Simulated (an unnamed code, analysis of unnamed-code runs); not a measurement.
## The substitutional impurity Tl_Ba in BaO (Fm-3m) at charge −1

How does the lattice of BaO (Fm-3m) respond to Tl_Ba at charge −1, and which states lie at the filling edge? The model is a cell of 64 host atoms with 1 Ba taken out and 1 Tl put in.

Method: plane-wave PAW DFT, LDA; relaxation and single points of a defect supercell at fixed charge in a uniform background, in the unnamed code.

## (1) The structure

The cell holds 64 atoms: 31 Ba, 32 O and 1 Tl. Cell: a = 10.868 Å, b = 10.868 Å, c = 10.868 Å, α = 90.0°, β = 90.0°, γ = 90.0°. It derives from BaO (space group Fm-3m). Nearest the centre at fractional (0.500, 0.500, 0.500): Tl57 at 0.00 Å, O62 at 2.72 Å, O61 at 2.72 Å, O31 at 2.72 Å, O63 at 2.72 Å, O53 at 2.72 Å, O46 at 2.72 Å, Ba12 at 3.84 Å. The cell carries charge −1.

Coordinates:

```xyz
64
Lattice="10.8681 0.0000 0.0000 0.0000 10.8681 0.0000 0.0000 0.0000 10.8681" Properties=species:S:1:pos:R:3 pbc="T T T"
Ba    0.0000    0.0000    0.0000
Ba    0.0000    2.7170    2.7170
Ba    2.7170    0.0000    2.7170
Ba    2.7170    2.7170    0.0000
O     0.0000    0.0000    2.7170
O     0.0000    2.7170    0.0000
O     2.7170    0.0000    0.0000
O     2.7170    2.7170    2.7170
Ba    0.0000    0.0000    5.4340
Ba    0.0000    2.7170    8.1511
Ba    2.7170    0.0000    8.1511
Ba    2.7170    2.7170    5.4340
O     0.0000    0.0000    8.1511
O     0.0000    2.7170    5.4340
O     2.7170    0.0000    5.4340
O     2.7170    2.7170    8.1511
Ba    0.0000    5.4340    0.0000
Ba    0.0000    8.1511    2.7170
Ba    2.7170    5.4340    2.7170
Ba    2.7170    8.1511    0.0000
O     0.0000    5.4340    2.7170
O     0.0000    8.1511    0.0000
O     2.7170    5.4340    0.0000
O     2.7170    8.1511    2.7170
Ba    0.0000    5.4340    5.4340
Ba    0.0000    8.1511    8.1511
Ba    2.7170    5.4340    8.1511
Ba    2.7170    8.1511    5.4340
O     0.0000    5.4340    8.1511
O     0.0000    8.1511    5.4340
O     2.7170    5.4340    5.4340
O     2.7170    8.1511    8.1511
Ba    5.4340    0.0000    0.0000
Ba    5.4340    2.7170    2.7170
Ba    8.1511    0.0000    2.7170
Ba    8.1511    2.7170    0.0000
O     5.4340    0.0000    2.7170
O     5.4340    2.7170    0.0000
O     8.1511    0.0000    0.0000
O     8.1511    2.7170    2.7170
Ba    5.4340    0.0000    5.4340
Ba    5.4340    2.7170    8.1511
Ba    8.1511    0.0000    8.1511
Ba    8.1511    2.7170    5.4340
O     5.4340    0.0000    8.1511
O     5.4340    2.7170    5.4340
O     8.1511    0.0000    5.4340
O     8.1511    2.7170    8.1511
Ba    5.4340    5.4340    0.0000
Ba    5.4340    8.1511    2.7170
Ba    8.1511    5.4340    2.7170
Ba    8.1511    8.1511    0.0000
O     5.4340    5.4340    2.7170
O     5.4340    8.1511    0.0000
O     8.1511    5.4340    0.0000
O     8.1511    8.1511    2.7170
Tl    5.4340    5.4340    5.4340
Ba    5.4340    8.1511    8.1511
Ba    8.1511    5.4340    8.1511
Ba    8.1511    8.1511    5.4340
O     5.4340    5.4340    8.1511
O     5.4340    8.1511    5.4340
O     8.1511    5.4340    5.4340
O     8.1511    8.1511    8.1511
```

The host's dielectric constants go in as inputs: 4.31 for the electrons alone, 77.09 with the ions, computed on the host (DFPT, PBEsol, on the LDA cell), and a cell off the functional's own equilibrium shifts the ionic part.

The cell's shortest repeat is 10.9 Å.

## (2) Relaxation, LDA

Random displacements of about 0.05 Å break the site symmetry at the start, so that the relaxation can reach a distorted minimum if there is one. Forces are taken at the zone centre alone. The cell holds 1 electron more than the neutral one, with a uniform background that keeps it neutral on the whole.

Contents of qm1.relax_smeared/input.yaml:

```yaml
crystal:
  lattice:
    - [5.43403754, 0.0, 0.0]
    - [0.0, 5.43403754, 0.0]
    - [0.0, 0.0, 5.43403754]
  atoms:
    - { symbol: Ba, position: [0.0, 0.0, 0.0] }
    - { symbol: Ba, position: [0.0, 0.5, 0.5] }
    - { symbol: Ba, position: [0.5, 0.0, 0.5] }
    - { symbol: Ba, position: [0.5, 0.5, 0.0] }
    - { symbol: O, position: [0.0, 0.0, 0.5] }
    - { symbol: O, position: [0.0, 0.5, 0.0] }
    - { symbol: O, position: [0.5, 0.0, 0.0] }
    - { symbol: O, position: [0.5, 0.5, 0.5] }
  supercell: [2, 2, 2]
  defects: [{ substitution: { at: 56, symbol: Tl } }]
total_charge: -1
basis:
  ecutwfc: 420
  xc_grid: 2
hamiltonian:
  xc: lda
kpoints:
  mp_grid: { grid: [1, 1, 1] }
scf:
  occupations: { method: fermi_dirac, width: 0.01 }
  max_iter: 100
output:
  forces: true
  charged_corrections: { epsilon: 4.31, static_epsilon: 77.09 }
relax:
  f_tol: 0.01
  max_steps: 80
  random_displacement: { amplitude: 0.05, seed: 2799 }
checkpoint:
  write: "../qm1.relax_smeared.run"
  compress: false
  write_wavefunctions: true
  write_every: 100000
```

Run with:

```bash
> dft run input.yaml --threads 4 --pin off --max-ram 14131MiB --backend cpu --events-out ev --progress --plain --runs-dir out
```

Numbers of over 12 decimals in the logs are rounded to 6 here.

Log:

```text
[... repeated set-up lines and file paths are left out, and long positions are rounded to six places ...]
Engine: dft, aarch64-unknown-linux-gnu
Pseudopotentials: kind: paw
Pseudopotential: Ba, paw, valence charge 10, recommended cutoff 420 eV (normal), Ba.paw
Pseudopotential: O, paw, valence charge 6, recommended cutoff 420 eV (normal), O.paw
Pseudopotential: Tl, paw, valence charge 13, recommended cutoff 420 eV (normal), Tl.paw
Functional definition: SPW92
  exchange = slater_x
  correlation = pw_c
Crystal: 64 atoms, lattice volume = 1283.683 Å³
Basis set: ecut = 420 eV, 25173 PW (Γ), exchange–correlation on 150×150×150 points (8 copies of the dense FFT grid, shifted against one another)
Bands: 322, of which v1, the nominal top of the filled ones, is band 258 counted from 1 (257 counted from 0)
Symmetry: 1 space group operations
k-points: 1
Non-local potential: Ba, projectors of the file, l = 0: 3, l = 1: 2, l = 2: 2, l = 3: 2
Non-local potential: O, projectors of the file, l = 0: 2, l = 1: 2, l = 2: 1
Non-local potential: Tl, projectors of the file, l = 0: 2, l = 1: 2, l = 2: 2, l = 3: 1
PAW form: soft (Blöchl's): semilocal exchange-correlation on the pseudo side does not see the compensation charge
PAW frozen core: Ba, regenerated for the run's functional, and the local potential with it (the file was generated under x = pbe(κ = 0.804, μ = 0.219515), c = pbe(β = 0.066725))
PAW frozen core: O, regenerated for the run's functional, and the local potential with it (the file was generated under x = pbe(κ = 0.804, μ = 0.219515), c = pbe(β = 0.066725))
PAW frozen core: Tl, regenerated for the run's functional, and the local potential with it (the file was generated under x = pbe(κ = 0.804, μ = 0.219515), c = pbe(β = 0.066725))
PAW one-centre angular grid: Ba, 194 points (default); XC on 64 Gauss nodes
PAW one-centre angular grid: O, 110 points (default); XC on 64 Gauss nodes
PAW one-centre angular grid: Tl, 590 points (default); XC on 64 Gauss nodes
Initial density: superposition of atomic densities (neutral atoms scaled as one to the charged cell's electrons: chi_scale 0, normalization atom), corrected by the library's trained network
Initial wavefunctions: pseudopotential atomic-orbital guess
Functional: x = slater, c = lda
SCF iter   1: F=—  HF=-208151.938036 eV  |F-HF|=—  |Δ(HF+E_count)|=         —  Δρ=1.36e-2  dr2=2.66e0  ethr=1.77e-3  ⟨swp⟩=7.0  Hψ=1469  notcnv=0  defer=36
preconditioner: auto → Resta (q_TF=auto, 2.344 Å⁻¹)  ε∞=4.5  [insulator: Δε(μ)=1.145 eV  Ē_g=11.760 eV  σ=0.010 eV  W_gap=1.00  n_scr=256 (ndim 8)  ℏωp=22.1 eV  f_vac=0.000  D(μ)=0.00/eV (n_scr^D=0)  ε∞_Penn≈4.5]
SCF iter   2: F=—  HF=-208151.398835 eV  |F-HF|=—  |Δ(HF+E_count)|=   5.39e-1  Δρ=3.36e-3  dr2=2.75e-1  ethr=5.15e-4  ⟨swp⟩=2.0  Hψ=451  notcnv=0  defer=55
SCF iter   3: F=—  HF=-208151.333290 eV  |F-HF|=—  |Δ(HF+E_count)|=   6.55e-2  Δρ=1.34e-3  dr2=6.09e-2  ethr=5.32e-5  ⟨swp⟩=3.0  Hψ=379  notcnv=0  defer=55
SCF iter   4: F=—  HF=-208151.312110 eV  |F-HF|=—  |Δ(HF+E_count)|=   2.12e-2  Δρ=2.99e-4  dr2=2.55e-3  ethr=1.18e-5  ⟨swp⟩=3.0  Hψ=488  notcnv=0  defer=55
SCF iter   5: F=—  HF=-208151.311466 eV  |F-HF|=—  |Δ(HF+E_count)|=   6.44e-4  Δρ=2.24e-4  dr2=5.87e-4  ethr=4.93e-7  ⟨swp⟩=2.0  Hψ=523  notcnv=0  defer=55
SCF iter   6: F=—  HF=-208151.309766 eV  |F-HF|=—  |Δ(HF+E_count)|=   1.70e-3  Δρ=3.71e-5  dr2=2.69e-5  ethr=1.14e-7  ⟨swp⟩=2.0  Hψ=525  notcnv=0  defer=55
SCF iter   7: F=-208151.309759 eV  HF=-208151.309761 eV  |F-HF|=1.72e-6  |Δ(HF+E_count)|=   5.25e-6  Δρ=1.33e-5  dr2=2.30e-6  ethr=4.84e-10  ⟨swp⟩=4.0  Hψ=1328  notcnv=0
SCF 1 converged in 7 iterations: F = -208151.309759 eV  dr2 = 2.30e-6
  greatest PAW one-centre occupation: 0.969 electrons in one spin orbital (limit 2), on the Tl atom at site 56 (counted from 0), in its partial waves of l = 2
relax step   1: F+E_penalty+E_count = -208151.30975914 eV  Δ(F+E_penalty+E_count) = +0.000e0 eV  max|allowed force component| = 1.322e0 eV/Å  Δτ_max = 0.0000 Å  (7 SCF iters, dr2 threshold 2.50e-6 eV, accepted)
[... the SCF cycles and remarks between the steps are left out from here to the last step ...]
relax step   2: F+E_penalty+E_count = -208152.42986346 eV  Δ(F+E_penalty+E_count) = -1.120e0 eV  max|allowed force component| = 4.811e-1 eV/Å  Δτ_max = 0.1950 Å  (6 SCF iters, dr2 threshold 1.00e-4 eV, accepted)
relax step   3: F+E_penalty+E_count = -208152.63250116 eV  Δ(F+E_penalty+E_count) = -2.026e-1 eV  max|allowed force component| = 2.444e-1 eV/Å  Δτ_max = 0.1283 Å  (6 SCF iters, dr2 threshold 1.45e-5 eV, accepted)
relax step   4: F+E_penalty+E_count = -208152.80705406 eV  Δ(F+E_penalty+E_count) = -1.746e-1 eV  max|allowed force component| = 2.563e-1 eV/Å  Δτ_max = 0.1434 Å  (6 SCF iters, dr2 threshold 7.91e-6 eV, accepted)
relax step   5: F+E_penalty+E_count = -208153.27029858 eV  Δ(F+E_penalty+E_count) = -4.632e-1 eV  max|allowed force component| = 1.325e-1 eV/Å  Δτ_max = 0.1507 Å  (6 SCF iters, dr2 threshold 1.70e-5 eV, accepted)
relax step   6: F+E_penalty+E_count = -208153.27942014 eV  Δ(F+E_penalty+E_count) = -9.122e-3 eV  max|allowed force component| = 8.699e-2 eV/Å  Δτ_max = 0.0857 Å  (6 SCF iters, dr2 threshold 4.68e-6 eV, accepted)
relax step   7: F+E_penalty+E_count = -208153.31832355 eV  Δ(F+E_penalty+E_count) = -3.890e-2 eV  max|allowed force component| = 6.949e-2 eV/Å  Δτ_max = 0.0623 Å  (6 SCF iters, dr2 threshold 2.02e-6 eV, accepted)
relax step   8: F+E_penalty+E_count = -208153.35366008 eV  Δ(F+E_penalty+E_count) = -3.534e-2 eV  max|allowed force component| = 6.161e-2 eV/Å  Δτ_max = 0.1852 Å  (6 SCF iters, dr2 threshold 2.08e-6 eV, accepted)
relax step   9: F+E_penalty+E_count = -208153.31577580 eV  Δ(F+E_penalty+E_count) = +3.788e-2 eV  max|allowed force component| = 5.001e-1 eV/Å  Δτ_max = 0.1989 Å  (7 SCF iters, dr2 threshold 2.42e-6 eV, rejected (line search))
relax step  10: F+E_penalty+E_count = -208153.35807404 eV  Δ(F+E_penalty+E_count) = -4.414e-3 eV  max|allowed force component| = 7.876e-2 eV/Å  Δτ_max = 0.0473 Å  (8 SCF iters, accepted)
relax step  11: F+E_penalty+E_count = -208153.36158021 eV  Δ(F+E_penalty+E_count) = -3.506e-3 eV  max|allowed force component| = 4.224e-3 eV/Å  Δτ_max = 0.0267 Å  (6 SCF iters, dr2 threshold 4.88e-6 eV, accepted)
iter 1 solved again at ethr=9.38e-12 eV; its pass at ethr=3.10e-3 eV (dr2=4.84e-8 eV) is discarded
SCF iter   1: F=—  HF=-208153.361580 eV  |F-HF|=—  |Δ(HF+E_count)|=         —  Δρ=1.78e-6  dr2=4.84e-8  ethr=9.38e-12  ⟨swp⟩=1.0  Hψ=896  notcnv=0  defer=55
iter 2 did not close the SCF: its close was put off for the readings that it lacked (scf_convergence_deferred on its scf_iter line)
SCF iter   2: F=-208153.361580 eV  HF=-208153.361580 eV  |F-HF|=8.15e-9  |Δ(HF+E_count)|=   6.08e-9  Δρ=7.65e-7  dr2=1.51e-8  ethr=9.38e-12  ⟨swp⟩=2.0  Hψ=358  notcnv=0  defer=55
iter 3 did not close the SCF: its close was put off for the readings that it lacked (scf_convergence_deferred on its scf_iter line)
SCF iter   3: F=-208153.361580 eV  HF=-208153.361580 eV  |F-HF|=2.21e-9  |Δ(HF+E_count)|=   2.42e-9  Δρ=3.31e-7  dr2=3.09e-9  ethr=2.93e-12  ⟨swp⟩=2.0  Hψ=363  notcnv=0  defer=55
iter 4 did not close the SCF: its close was put off for the readings that it lacked (scf_convergence_deferred on its scf_iter line)
SCF iter   4: F=-208153.361580 eV  HF=-208153.361580 eV  |F-HF|=8.73e-11  |Δ(HF+E_count)|=  8.44e-10  Δρ=6.41e-8  dr2=6.47e-11  ethr=1.00e-12  ⟨swp⟩=2.0  Hψ=364  notcnv=0  defer=55
iter 5 did not close the SCF: its close was put off for the readings that it lacked (scf_convergence_deferred on its scf_iter line)
SCF iter   5: F=-208153.361580 eV  HF=-208153.361580 eV  |F-HF|=1.46e-10  |Δ(HF+E_count)|=  2.91e-11  Δρ=2.34e-8  dr2=6.64e-12  ethr=1.00e-12  ⟨swp⟩=1.0  Hψ=267  notcnv=0  defer=55
SCF iter   6: F=-208153.361580 eV  HF=-208153.361580 eV  |F-HF|=1.16e-10  |Δ(HF+E_count)|=  1.16e-10  Δρ=6.55e-9  dr2=6.07e-13  ethr=1.00e-12  ⟨swp⟩=1.0  Hψ=593  notcnv=0
SCF 12 converged in 6 iterations: F = -208153.361580 eV  dr2 = 6.07e-13
relax step  12: F+E_penalty+E_count = -208153.36158023 eV  Δ(F+E_penalty+E_count) = -2.264e-8 eV  max|allowed force component| = 4.209e-3 eV/Å  Δτ_max = 0.0000 Å  (6 SCF iters, accepted)
NSCF: frozen V_eff on 1 k-points
the band table was solved once a step of the walk had ended and its energy, with any forces and stress, was formed, with the checks that follow a solve (1296 applications of the Hamiltonian). They found nothing against the state; [...]
SCF converged after 6 iterations
Free energy (F): -208153.361580 eV
Harris-Foulkes:  -208153.361580 eV  (|F-HF|=1.16e-10)
Internal energy: -208153.361580 eV  (E = F + TS)
E sigma→0 (E₀):  -208153.361580 eV
Fermi energy:    10.062753 eV
--- Per-component energies (eV) ---
  E_band       = -259.884422
  E_kinetic    = 11243.733656
  E_local      = -18358.291958  (includes V_loc(G=0)·N_el)
  E_nonlocal   = 3795.787868
  E_hartree    = 6571.853707
  E_xc         = -7805.776943
  E_vxc        = -7445.554306  (∫ρ·V_xc dr)
  E_paw        = -171358.197522  (= ΣΔE_a)
  E_vpaw       = -2639.345814  (= ΣTr[D̂ρ^β])
  E_aug_tail   = 0.078715  (compensation charges beyond the density's cutoff)
  E_ewald      = -32254.267014
  E_core_change = 11.717911  (= ΣΔE_core)
  E_smearing   = -0.000000  (= −TS)
  E_closure    = 0.000000  (closes the sum)
  E_deformation_potential = -19.755849  (in the stress; not in F)
  Σ components = -208153.361580   (vs F -208153.361580, Δ=0.00e0)
--- Forces (eV/Å), atoms counted from 1 ---
  atom   1  Ba    -0.00131429     0.00131633     0.00154458
  atom   2  Ba    -0.00025184     0.00066022     0.00086801
  [... 9 atoms left out ...]
  atom  12  Ba    -0.00061629     0.00036730    -0.00062579
  [... 6 atoms left out ...]
  atom  19  Ba    -0.00075321    -0.00117105     0.00001738
  [... 11 atoms left out ...]
  atom  31  O      0.00035507    -0.00200655    -0.00261684
  [... 2 atoms left out ...]
  atom  34  Ba     0.00084886     0.00166552     0.00209115
  [... 11 atoms left out ...]
  atom  46  O      0.00008807     0.00146190     0.00026079
  [... 6 atoms left out ...]
  atom  53  O      0.00056568     0.00080610     0.00062272
  [... 3 atoms left out ...]
  atom  57  Tl    -0.00109960     0.00043553     0.00085722
  [... 3 atoms left out ...]
  atom  61  O      0.00042615    -0.00032714    -0.00117451
  atom  62  O      0.00013069    -0.00138218    -0.00026857
  atom  63  O     -0.00420892    -0.00021183     0.00024728
  [... 1 atom left out ...]
  max |Σ_I F_I| component: 1.13e-6 eV/Å
--- Charged-cell corrections in eV (Makov–Payne, q = -1.000 e, ε = 77.090) ---
  F (periodic)     = -208153.361580  (uncorrected; the corrections below are reported, never added to it)
  E_corr1          = +0.024382  (monopole, q²α_M/2εL)
  F Makov-Payne    = -208153.337198  (F + E_corr1; no measured alignment; for a localised charge, not one spread in a band: unchecked)
  no potential alignment in this run, which stands beside a crystal: run the host's input off dft write-host-input, and read the two finished runs by dft place-levels (neither reads a slab, a wire or a sheet, whose cell leaves a vacuum)
--- Band table (eV) ---
  k-point 0: bands = ["-16.9303", "-16.7808", "-16.7798", "-16.7402", [... 314 left out ...] "15.0250", "15.2165", "15.2172", "15.2422"]
--- Relaxed structure (12 steps of the walk, 11 accepted, 0 SCFs on fresh bases) ---
  F+E_penalty+E_count = -208153.36158023 eV   max|allowed force component| = 4.209e-3 eV/Å
  atoms:
    - { symbol: Ba, position: [0.007321, -0.007600, -0.007690] }
    - { symbol: Ba, position: [0.009061, 0.242257, 0.242145] }
    [... 9 atoms left out ...]
    - { symbol: Ba, position: [0.260475, 0.250906, 0.491572] }
    [... 6 atoms left out ...]
    - { symbol: Ba, position: [0.260437, 0.491606, 0.250852] }
    [... 11 atoms left out ...]
    - { symbol: O, position: [0.219896, 0.502427, 0.502421] }
    [... 2 atoms left out ...]
    - { symbol: Ba, position: [0.509709, 0.243534, 0.243392] }
    [... 11 atoms left out ...]
    - { symbol: O, position: [0.501515, 0.253130, 0.497988] }
    [... 6 atoms left out ...]
    - { symbol: O, position: [0.501502, 0.498091, 0.253132] }
    [... 3 atoms left out ...]
    - { symbol: Tl, position: [0.512449, 0.487098, 0.487002] }
    [... 3 atoms left out ...]
    - { symbol: O, position: [0.497819, 0.502216, 0.781796] }
    - { symbol: O, position: [0.497804, 0.781849, 0.502049] }
    - { symbol: O, position: [0.749574, 0.498342, 0.498265] }
    [... 1 atom left out ...]
```

Wall time 1.9 min (4 threads of Arm Neoverse V1, shared host); peak memory 1.5 GiB; 7.1 min of CPU time.

The steps of the relaxation:

```
step  energy less that of the first step (eV)  largest force component (eV/Å)
   1                                   0.0000                          1.3222
   2                                  -1.1201                          0.4811
   3                                  -1.3227                          0.2444
   4                                  -1.4973                          0.2563
   5                                  -1.9605                          0.1325
   6                                  -1.9697                          0.0870
   7                                  -2.0086                          0.0695
   8                                  -2.0439                          0.0616
   9                                  -2.0060                          0.5001
  10                                  -2.0483                          0.0788
  11                                  -2.0518                          0.0042
  12                                  -2.0518                          0.0042
```

Relaxation step 9 was tried and not accepted.

The atoms that moved most (Å, from the sites as typed, ahead of the random displacement, the mean shift of all atoms taken out):

```
atom      dx      dy      dz  length
 O61  -0.023   0.025   0.347   0.349
 O62  -0.023   0.347   0.024   0.349
 O31  -0.326   0.027   0.028   0.328
Ba28   0.180  -0.171  -0.073   0.258
Ba27   0.180  -0.073  -0.170   0.258
Ba58   0.073  -0.173  -0.173   0.255
Tl57   0.136  -0.139  -0.139   0.240
 O29  -0.161   0.095   0.093   0.209
```

The largest force component ends at 0.0042 eV/Å, within the tolerance of 0.01 eV/Å. The energy fell by 2.05 eV, counted from the randomly displaced start.

Neighbours of Tl57 at the end:

```
atom  distance (Å)
 O53         2.547
 O46         2.548
 O63         2.583
 O31         3.188
 O62         3.211
 O61         3.212
Ba44         3.738
Ba51         3.738
Ba34         3.744
Ba60         3.750
Ba59         3.750
Ba19         3.754
Ba12         3.754
Ba42         3.758
Ba50         3.758
Ba28         3.790
```

(Continued in part 2 of 2.)

[Logs are printed without paths, hosts, clocks, repeated set-up lines and the standing remarks that a program may print on its own settings, such as how far it seeks lower states.]

[Hosts, paths, dates, database ids (printed as entryN), source tags and the programs' standing remarks are cut or masked in the printed files.]

[A defect's name tells the site on which it was built; relaxed atoms can leave that site.]

[For some hosts the program warned that the k-mesh of the response run may be too coarse for force constants and the static dielectric constant; such warnings are not shown here.]
